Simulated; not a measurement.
# 1T-TiSSe monolayer in a perpendicular field

Wanted: the out-of-plane response of the 1T-TiSSe monolayer. A positive field points along +c.

Program: an electronic-structure code. Level of theory: plane-wave DFT, PBE-D3(BJ), built-in PAW (set soft_1); PAW set soft_1. Results are calculated unless marked as measured.

## 1. Starting point

The cell holds 3 atoms: 1 Se, 1 Ti and 1 S. Cell: a = 3.475 Å, b = 3.475 Å, c = 37.555 Å, α = 90.0°, β = 90.0°, γ = 120.0°. Vacuum lies along c.

## 2. Relaxing the slab

The starting cell is a guess, so the in-plane lattice and the atoms are relaxed first, with the slab cut off from its images along the normal.

Contents of input.yaml:

```yaml
crystal:
  lattice:
    - [3.475, 0.0, 0.0]
    - [-1.7375, 3.0094382782, 0.0]
    - [0.0, 0.0, 37.5548114519]
  atoms:
    - { symbol: Se, position: [0.6666666667, 0.3333333333, 0.4566658528] }
    - { symbol: Ti, position: [0.0, 0.0, 0.5031721987] }
    - { symbol: S, position: [0.3333333333, 0.6666666667, 0.5433341472] }
  periodic: [true, true, false]
kpoints:
  mp_grid: { grid: [12, 12, 1] }
hamiltonian:
  xc: pbe
  dispersion: d3bj
  pseudopotentials: { kind: paw, paw: { folder: soft_1 } }
scf:
  occupations: { method: fermi_dirac, width: 0.05 }
  convergence: { dr2_threshold: 1.0e-09 }
relax:
  f_tol: 0.004
  max_steps: 90
  cell: {}
output:
  write_potential: true
  write_density: true
  volumetric_format: npy
```

On the command line:

```console
dft run input.yaml --threads 2 --pin off --max-ram 3072MiB --backend cpu --events-out ev --progress --plain --runs-dir out
```

Numbers of over 12 decimals in the logs are rounded to 6 here.

Output:

```text
Warning: relax.cell: scf.convergence.dr2_threshold = 1e-9 eV is looser than the 1.70755281687e-10 eV advised for a relaxation that steers and ends on the stress (1e-10 eV for each atom of the cell: 3, times the square of relax.cell.stress_2d_tol = 0.05 N/m over 13.3 Å (the atoms' height at the walk's start and 5 Å past either face), 3.772e-2 GPa, over a crystal's default 0.05). What an SCF threshold leaves in a stress goes as its square root, and in the free energy as the threshold itself, and one threshold admits the most on a small cell: [figures from the program's tests cut] Set scf.convergence.dr2_threshold to 1.70755281687e-10 eV or tighter. [rest of the remark cut]
Engine: dft, aarch64-unknown-linux-gnu
Pseudopotentials: kind: paw
Pseudopotential: Se, paw, valence charge 16, recommended cutoff 420 eV (normal), soft_1/Se.paw
Pseudopotential: Ti, paw, valence charge 12, recommended cutoff 420 eV (normal), soft_1/Ti.paw
Pseudopotential: S, paw, valence charge 6, recommended cutoff 420 eV (normal), soft_1/S.paw
Functional definition: PBE
  parameter kappa = 0.804
  parameter beta = 0.066725
  exchange = pbe_x(kappa = kappa, mu = beta*pi^2/3)
  correlation = pbe_c(beta = beta)
Crystal: 3 atoms, lattice volume = 392.741 Å³
Basis set: ecut = 420 eV, 7643 PW (Γ), exchange–correlation on 48×48×512 points (8 copies of the dense FFT grid, shifted against one another)
Bands: 21, of which v1, the nominal top of the filled ones, is band 17 counted from 1 (16 counted from 0)
Symmetry: 6 space group operations
Space group: P3m1 (ITA 156), of the structure as read, at distance tolerance 7.3e-5 Å
k-points: 19 of 144 (time reversal used)
Non-local potential: Se, projectors of the file, l = 0: 2, l = 1: 2, l = 2: 3, l = 3: 1
Non-local potential: Ti, projectors of the file, l = 0: 3, l = 1: 2, l = 2: 3, l = 3: 1
Non-local potential: S, projectors of the file, l = 0: 2, l = 1: 2, l = 2: 1
PAW form: soft (Blöchl's): semilocal exchange-correlation on the pseudo side does not see the compensation charge
PAW one-centre angular grid: Se, 590 points (default); XC on 64 Gauss nodes
PAW one-centre angular grid: Ti, 590 points (default); XC on 64 Gauss nodes
PAW one-centre angular grid: S, 110 points (default); XC on 64 Gauss nodes
Initial density: superposition of atomic densities (neutral atoms: chi_scale 0, normalization atom)
Initial wavefunctions: pseudopotential atomic-orbital guess
Functional: x = pbe(κ = 0.804, μ = 0.219515), c = pbe(β = 0.066725)
SCF iter   1: F=—  HF=-8875.787209 eV  |F-HF|=—  |Δ(HF+E_count)|=         —  Δρ=2.55e-2  dr2=3.50e0  ethr=3.10e-3  ⟨swp⟩=15.9  Hψ=3164  notcnv=0
preconditioner: auto → LDOS  [insulator: Δε(μ)=0.248 eV  Ē_g=7.235 eV  σ=0.050 eV  W_gap=0.70  n_scr=20 (ndim 8)  ℏωp=7.5 eV  f_vac=0.802  D(μ)=0.49/eV (n_scr^D=4)  ε∞_Penn≈2.1  β→1.0]
SCF iter   2: F=—  HF=-8877.399369 eV  |F-HF|=—  |Δ(HF+E_count)|=    1.61e0  Δρ=6.64e-2  dr2=2.96e1  ethr=3.10e-3  ⟨swp⟩=5.0  Hψ=1256  notcnv=0  recentre
SCF iter   3: F=—  HF=-8875.292844 eV  |F-HF|=—  |Δ(HF+E_count)|=    2.11e0  Δρ=1.59e-2  dr2=1.61e0  ethr=3.10e-3  ⟨swp⟩=4.5  Hψ=1294  notcnv=0
SCF iter   4: F=—  HF=-8875.121119 eV  |F-HF|=—  |Δ(HF+E_count)|=   1.72e-1  Δρ=5.37e-3  dr2=2.54e-1  ethr=3.10e-3  ⟨swp⟩=2.6  Hψ=654  notcnv=0
SCF iter   5: F=—  HF=-8875.092085 eV  |F-HF|=—  |Δ(HF+E_count)|=   2.90e-2  Δρ=2.52e-3  dr2=4.12e-2  ethr=7.47e-4  ⟨swp⟩=2.8  Hψ=643  notcnv=0
SCF iter   6: F=—  HF=-8875.087272 eV  |F-HF|=—  |Δ(HF+E_count)|=   4.81e-3  Δρ=4.34e-4  dr2=1.72e-3  ethr=1.21e-4  ⟨swp⟩=3.1  Hψ=745  notcnv=0
SCF iter   7: F=—  HF=-8875.087175 eV  |F-HF|=—  |Δ(HF+E_count)|=   9.73e-5  Δρ=9.97e-5  dr2=6.19e-5  ethr=5.05e-6  ⟨swp⟩=2.9  Hψ=646  notcnv=0
SCF iter   8: F=—  HF=-8875.087205 eV  |F-HF|=—  |Δ(HF+E_count)|=   3.05e-5  Δρ=2.89e-5  dr2=5.41e-6  ethr=1.82e-7  ⟨swp⟩=3.4  Hψ=777  notcnv=0
SCF iter   9: F=—  HF=-8875.087203 eV  |F-HF|=—  |Δ(HF+E_count)|=   1.67e-6  Δρ=7.04e-6  dr2=2.00e-7  ethr=1.59e-8  ⟨swp⟩=2.6  Hψ=689  notcnv=0
SCF iter  10: F=—  HF=-8875.087181 eV  |F-HF|=—  |Δ(HF+E_count)|=   2.23e-5  Δρ=1.94e-6  dr2=1.55e-8  ethr=5.89e-10  ⟨swp⟩=2.8  Hψ=794  notcnv=0
SCF iter  11: F=—  HF=-8875.087181 eV  |F-HF|=—  |Δ(HF+E_count)|=   3.48e-8  Δρ=8.56e-7  dr2=3.72e-9  ethr=4.54e-11  ⟨swp⟩=3.3  Hψ=889  notcnv=0
SCF iter  12: F=-8875.087181 eV  HF=-8875.087181 eV  |F-HF|=1.20e-9  |Δ(HF+E_count)|=   7.10e-9  Δρ=1.49e-7  dr2=1.57e-10  ethr=2.94e-12  ⟨swp⟩=11.9  Hψ=2864  notcnv=0
SCF 1 converged in 12 iterations: F = -8875.087181 eV  dr2 = 1.57e-10
  greatest PAW one-centre occupation: 1.000 electrons in one spin orbital (limit 2), on the Se atom at site 0 (counted from 0), in its partial waves of l = 2
relax step   1: F+E_penalty+E_count = -8875.08718119 eV  Δ(F+E_penalty+E_count) = +0.000e0 eV  max|allowed force component| = 1.681e0 eV/Å  Δτ_max = 0.0000 Å  P = -4.323 N/m  Ω = 392.741 Å³  fix = [c, alpha, beta]  reactions: c +0.000 N/m  (12 SCF iters, accepted)
Crystal: 3 atoms, lattice volume = 389.614 Å³
Basis set: ecut = 420 eV, 7571 PW (Γ), exchange–correlation on 48×48×512 points (8 copies of the dense FFT grid, shifted against one another)
Initial density: handed on by an earlier stage of this run
Initial wavefunctions: those handed on with the density
iter 1 solved again at ethr=9.57e-4 eV; its pass at ethr=3.10e-3 eV (dr2=3.25e-1 eV) is discarded
SCF iter   1: F=—  HF=-8875.348853 eV  |F-HF|=—  |Δ(HF+E_count)|=         —  Δρ=5.67e-3  dr2=3.30e-1  ethr=9.57e-4  ⟨swp⟩=1.8  Hψ=3313  notcnv=0
preconditioner: auto → LDOS  [insulator: Δε(μ)=0.261 eV  Ē_g=6.808 eV  σ=0.050 eV  W_gap=0.70  n_scr=20 (ndim 8)  ℏωp=7.5 eV  f_vac=0.820  D(μ)=0.49/eV (n_scr^D=4)  ε∞_Penn≈2.2  β→1.0]
SCF iter   2: F=—  HF=-8875.503518 eV  |F-HF|=—  |Δ(HF+E_count)|=   1.55e-1  Δρ=1.19e-2  dr2=1.53e0  ethr=9.57e-4  ⟨swp⟩=5.2  Hψ=892  notcnv=0  defer=4  recentre
SCF iter   3: F=—  HF=-8875.311617 eV  |F-HF|=—  |Δ(HF+E_count)|=   1.92e-1  Δρ=2.36e-3  dr2=7.16e-2  ethr=9.57e-4  ⟨swp⟩=3.9  Hψ=883  notcnv=0
SCF iter   4: F=—  HF=-8875.304642 eV  |F-HF|=—  |Δ(HF+E_count)|=   6.97e-3  Δρ=6.34e-4  dr2=3.56e-3  ethr=2.11e-4  ⟨swp⟩=3.0  Hψ=691  notcnv=0
SCF iter   5: F=—  HF=-8875.304387 eV  |F-HF|=—  |Δ(HF+E_count)|=   2.55e-4  Δρ=2.06e-4  dr2=1.96e-4  ethr=1.05e-5  ⟨swp⟩=3.1  Hψ=678  notcnv=0
SCF iter   6: F=—  HF=-8875.304404 eV  |F-HF|=—  |Δ(HF+E_count)|=   1.71e-5  Δρ=7.07e-5  dr2=1.30e-5  ethr=5.75e-7  ⟨swp⟩=3.3  Hψ=714  notcnv=0
SCF iter   7: F=—  HF=-8875.304404 eV  |F-HF|=—  |Δ(HF+E_count)|=   7.67e-7  Δρ=3.24e-5  dr2=5.50e-6  ethr=3.82e-8  ⟨swp⟩=3.4  Hψ=830  notcnv=0
[...]
iter 1 solved again at ethr=4.77e-6 eV; its pass at ethr=3.10e-3 eV (dr2=1.62e-3 eV) is discarded
SCF iter   1: F=—  HF=-8875.316506 eV  |F-HF|=—  |Δ(HF+E_count)|=         —  Δρ=4.97e-4  dr2=1.65e-3  ethr=4.77e-6  ⟨swp⟩=3.0  Hψ=2884  notcnv=0
preconditioner: auto → LDOS  [insulator: Δε(μ)=0.276 eV  Ē_g=6.936 eV  σ=0.050 eV  W_gap=0.70  n_scr=20 (ndim 8)  ℏωp=7.5 eV  f_vac=0.818  D(μ)=0.47/eV (n_scr^D=4)  ε∞_Penn≈2.2  β→1.0]
SCF iter   2: F=—  HF=-8875.317082 eV  |F-HF|=—  |Δ(HF+E_count)|=   5.76e-4  Δρ=3.81e-4  dr2=8.08e-3  ethr=4.77e-6  ⟨swp⟩=3.0  Hψ=742  notcnv=0  recentre
SCF iter   3: F=—  HF=-8875.316378 eV  |F-HF|=—  |Δ(HF+E_count)|=   7.04e-4  Δρ=2.39e-4  dr2=9.02e-4  ethr=4.77e-6  ⟨swp⟩=2.6  Hψ=587  notcnv=0
SCF iter   4: F=—  HF=-8875.316320 eV  |F-HF|=—  |Δ(HF+E_count)|=   5.79e-5  Δρ=8.50e-5  dr2=2.72e-5  ethr=2.65e-6  ⟨swp⟩=2.3  Hψ=474  notcnv=0
SCF iter   5: F=—  HF=-8875.316329 eV  |F-HF|=—  |Δ(HF+E_count)|=   8.83e-6  Δρ=2.13e-5  dr2=1.20e-6  ethr=8.00e-8  ⟨swp⟩=2.8  Hψ=648  notcnv=0
SCF iter   6: F=—  HF=-8875.316308 eV  |F-HF|=—  |Δ(HF+E_count)|=   2.16e-5  Δρ=6.09e-6  dr2=9.90e-8  ethr=3.52e-9  ⟨swp⟩=3.3  Hψ=744  notcnv=0
SCF iter   7: F=—  HF=-8875.316308 eV  |F-HF|=—  |Δ(HF+E_count)|=   2.15e-7  Δρ=2.27e-6  dr2=3.51e-8  ethr=2.91e-10  ⟨swp⟩=3.7  Hψ=906  notcnv=0
SCF iter   8: F=—  HF=-8875.316308 eV  |F-HF|=—  |Δ(HF+E_count)|=   1.24e-8  Δρ=6.12e-7  dr2=3.47e-9  ethr=1.03e-10  ⟨swp⟩=2.8  Hψ=594  notcnv=0
SCF iter   9: F=-8875.316308 eV  HF=-8875.316308 eV  |F-HF|=2.19e-9  |Δ(HF+E_count)|=   6.79e-9  Δρ=1.32e-7  dr2=1.08e-10  ethr=2.94e-12  ⟨swp⟩=12.6  Hψ=3076  notcnv=0
SCF 3 converged in 9 iterations: F = -8875.316308 eV  dr2 = 1.08e-10
relax step   3: F+E_penalty+E_count = -8875.31630776 eV  Δ(F+E_penalty+E_count) = -1.192e-2 eV  max|allowed force component| = 6.418e-1 eV/Å  Δτ_max = 0.0121 Å  P = +0.188 N/m  Ω = 389.605 Å³  energy of the carried Pulay correction = +6.266e-5 eV  fix = [c, alpha, beta]  reactions: c +0.000 N/m  (9 SCF iters, accepted)
[...]
relax step   4: F+E_penalty+E_count = -8875.34192574 eV  Δ(F+E_penalty+E_count) = -2.562e-2 eV  max|allowed force component| = 2.965e-2 eV/Å  Δτ_max = 0.0561 Å  P = -0.343 N/m  Ω = 385.047 Å³  energy of the carried Pulay correction = +1.547e-4 eV  fix = [c, alpha, beta]  reactions: c -0.000 N/m  (9 SCF iters, accepted)
[...]
relax step   5: F+E_penalty+E_count = -8875.34262806 eV  Δ(F+E_penalty+E_count) = -7.023e-4 eV  max|allowed force component| = 1.710e-2 eV/Å  Δτ_max = 0.0030 Å  P = -0.082 N/m  Ω = 383.047 Å³  energy of the carried Pulay correction = +1.954e-4 eV  fix = [c, alpha, beta]  reactions: c -0.000 N/m  (7 SCF iters, accepted)
[...]
relax step   6: F+E_penalty+E_count = -8875.34270807 eV  Δ(F+E_penalty+E_count) = -8.001e-5 eV  max|allowed force component| = 7.328e-4 eV/Å  Δτ_max = 0.0019 Å  P = -0.001 N/m  Ω = 382.268 Å³  energy of the carried Pulay correction = +2.113e-4 eV  fix = [c, alpha, beta]  reactions: c -0.000 N/m  (6 SCF iters, accepted)
Initial wavefunctions: pseudopotential atomic-orbital guess (no wavefunctions were taken with the density)
iter 1 solved again at ethr=2.33e-7 eV; its pass at ethr=3.10e-3 eV (dr2=7.91e-5 eV) is discarded
SCF iter   1: F=—  HF=-8875.342405 eV  |F-HF|=—  |Δ(HF+E_count)|=         —  Δρ=1.12e-5  dr2=9.04e-8  ethr=2.33e-7  ⟨swp⟩=5.5  Hψ=4676  notcnv=0
preconditioner: auto → LDOS  [metal: Δε(μ)=0.072 eV  Ē_g=6.934 eV  σ=0.050 eV  W_gap=0.32  n_scr=20 (ndim 8)  ℏωp=7.6 eV  f_vac=0.816  D(μ)=0.89/eV (n_scr^D=6)  β→1.0]
SCF iter   2: F=—  HF=-8875.342431 eV  |F-HF|=—  |Δ(HF+E_count)|=   2.62e-5  Δρ=5.61e-6  dr2=1.18e-7  ethr=2.66e-10  ⟨swp⟩=4.7  Hψ=1211  notcnv=0
SCF iter   3: F=—  HF=-8875.342431 eV  |F-HF|=—  |Δ(HF+E_count)|=   5.80e-8  Δρ=2.45e-6  dr2=3.61e-8  ethr=2.66e-10  ⟨swp⟩=2.5  Hψ=759  notcnv=0
SCF iter   4: F=—  HF=-8875.342431 eV  |F-HF|=—  |Δ(HF+E_count)|=   2.03e-8  Δρ=8.38e-7  dr2=3.79e-9  ethr=1.06e-10  ⟨swp⟩=3.1  Hψ=696  notcnv=0
SCF iter   5: F=-8875.342431 eV  HF=-8875.342431 eV  |F-HF|=2.70e-9  |Δ(HF+E_count)|=   5.03e-9  Δρ=1.38e-7  dr2=1.42e-10  ethr=2.94e-12  ⟨swp⟩=13.7  Hψ=3689  notcnv=0
SCF 7 converged in 5 iterations: F = -8875.342431 eV  dr2 = 1.42e-10
relax step   7: F+E_penalty+E_count = -8875.34243104 eV  Δ(F+E_penalty+E_count) = +2.770e-4 eV  max|allowed force component| = 7.327e-4 eV/Å  Δτ_max = 0.0000 Å  P = +0.004 N/m  Ω = 382.268 Å³  fix = [c, alpha, beta]  reactions: c +0.000 N/m  stress off target by 4.02e-3 N/m on what of the cell is left free  SCF on the basis re-selected at this cell (its energy is not comparable with the rows above)  (5 SCF iters)
basis re-selected at this cell: Δ(F+E_penalty+E_count) = +2.770e-4 eV, ΔP = +0.005 N/m vs the last step (what re-selecting the basis moved, of the pressure what is left beyond the Pulay correction that the steps carried, after the strain that the cell walked since its last selection, with what the two solves' SCF thresholds leave and, on support functions, any second-order correction that the steps lacked; it is no m [...]
WARN: The output density's exchange-correlation potential varies sharply where the density is thin. Do not read a vacuum level from v_tot or v_xc, or from such a field of the output density. On a cell that repeats whose density bears no net charge and no dipole along the vacuum's axis use v_es (v_loc + v_h of the components); under efield.dipole_correction with no amplitude use v_es + v_field, which holds any externa [...]
SCF converged after 5 iterations
Free energy (F): -8875.342431 eV
Harris-Foulkes:  -8875.342431 eV  (|F-HF|=2.70e-9)
Internal energy: -8875.335507 eV  (E = F + TS)
E sigma→0 (E₀):  -8875.338969 eV
Entropy (-TS):   -0.006924 eV (-2.308 meV/atom)
Fermi energy:    -5.436069 eV
--- Per-component energies (eV) ---
  E_band       = -1058.653939
  E_kinetic    = 496.076745
  E_local      = -85580.073951  (includes V_loc(G=0)·N_el)
  E_nonlocal   = -260.532416
  E_hartree    = 42487.345826
  E_xc         = -290.783509
  E_vxc        = -319.303480  (∫ρ·V_xc dr)
  E_paw        = -3779.562738  (= ΣΔE_a)
  E_vpaw       = -369.512660  (= ΣTr[D̂ρ^β])
  E_aug_tail   = -0.000435  (compensation charges beyond the density's cutoff)
  E_ewald      = 38053.070465
  E_disp       = -0.875496  (pairwise vdW)
  E_smearing   = -0.006924  (= −TS)
  E_closure    = -0.000000  (closes the sum)
  Σ components = -8875.342431   (vs F -8875.342431, Δ=0.00e0)
--- Forces (eV/Å), atoms counted from 1 ---
  atom   1  Se     0.00000000     0.00000000     0.00021952
  atom   2  Ti     0.00000000    -0.00000000    -0.00073227
  atom   3  S      0.00000000    -0.00000000     0.00051417
  max |Σ_I F_I| component: 1.43e-6 eV/Å
--- 2D stress c σ (N/m, compression-positive) ---
        0.004021      -0.000000       0.000000
       -0.000000       0.004021       0.000000
        0.000000       0.000000       0.000000
  P = ½ c Tr σ = 0.0040 N/m
--- Band table (eV; the first three rows and the last of 19) ---
  k-point 0: bands = [... 13 lower, -8.0662, -7.0723, -4.9772, -4.9772, -4.9435, -4.9435, -4.4367, -1.8041]
  k-point 1: bands = [... 13 lower, -8.0467, -6.8539, -5.8186, -5.5008, -4.7770, -4.4459, -4.1882, -2.1585]
  k-point 2: bands = [... 13 lower, -8.0075, -7.0725, -6.5453, -5.9694, -4.8833, -4.0691, -3.9498, -2.6196]
  k-point 18: bands = [... 13 lower, -9.4813, -8.2415, -7.9281, -7.7872, -4.2215, -3.9655, -3.8591, -2.4536]
  the weakly bound empty levels are not read free of the cell's end (no_gap_told)
--- Relaxed structure (6 steps of the walk, 6 accepted, 1 SCFs on fresh bases) ---
  F+E_penalty+E_count = -8875.34243104 eV   max|allowed force component| = 7.327e-4 eV/Å   (the final SCF, on the basis selected at the relaxed cell)
  cell:  # Å, volume = 382.2684 Å³
    - [3.428358, 0, 0]
    - [-1.714179, 2.969045, 0]
    - [0, 0, 37.5548114519]
  atoms:
    - { symbol: Se, position: [0.666667, 0.333333, 0.460028] }
    - { symbol: Ti, position: [0, 0, 0.503557] }
    - { symbol: S, position: [0.333333, 0.666667, 0.539587] }
```

Wall time 64 s (2 threads of Arm Neoverse V1, shared host); peak memory 0.61 GiB.

Relaxation path:

```
step  energy less that of the first step (eV)  largest force component (eV/Å)  volume (Å³)
   1                                   0.0000                          1.6810       392.74
   2                                  -0.2172                          0.8102       389.61
   3                                  -0.2291                          0.6418       389.61
   4                                  -0.2547                          0.0297       385.05
   5                                  -0.2554                          0.0171       383.05
   6                                  -0.2555                          0.0007       382.27
  7*                                  -0.2552                          0.0007       382.27
```

Relaxation steps marked * repeat the geometry before them on a plane-wave basis chosen anew for their cell, so energy and pressure can jump there.

The run keeps the 6 symmetry operations that it works with, so distortions that break them were not tested.

```
cell as run  before  after  change
      a (Å)   3.475  3.428  -1.3 %
      b (Å)   3.475  3.428  -1.3 %
```

The atoms that moved most (Å, along periodic axes as changes of fractional coordinates times the final cell, across vacuum about the mean position):

```
atom     dx     dy      dz  length
  S3  0.000  0.000  -0.141   0.141
 Se1  0.000  0.000   0.126   0.126
 Ti2  0.000  0.000   0.014   0.014
```

The relaxed structure:

```xyz
3
Lattice="3.4284 0.0000 0.0000 -1.7142 2.9690 0.0000 0.0000 0.0000 37.5548" Properties=species:S:1:pos:R:3
Se    1.7142    0.9897   17.2763
Ti    0.0000    0.0000   18.9110
S     0.0000    1.9794   20.2641
```

Numbers from this step:

| Item | Value |
| --- | --- |
| energy at zero smearing | -8875.3390 eV |

The lattice constant a goes from 3.475 to 3.428 Å.

(Continued in part 2 of 2.)

[Logs are printed without paths, hosts, clocks, repeated set-up lines and the standing remarks that a program may print on its own settings, such as how far it seeks lower states.]

[Hosts, paths, dates, database ids (printed as entryN), source tags and the programs' standing remarks are cut or masked in the printed files.]

[Maps of the electrostatic potential energy from the program leave out the sawtooth potential of an applied field or a dipole correction, so their vacuum need not be flat; planar profiles and work functions include it.]
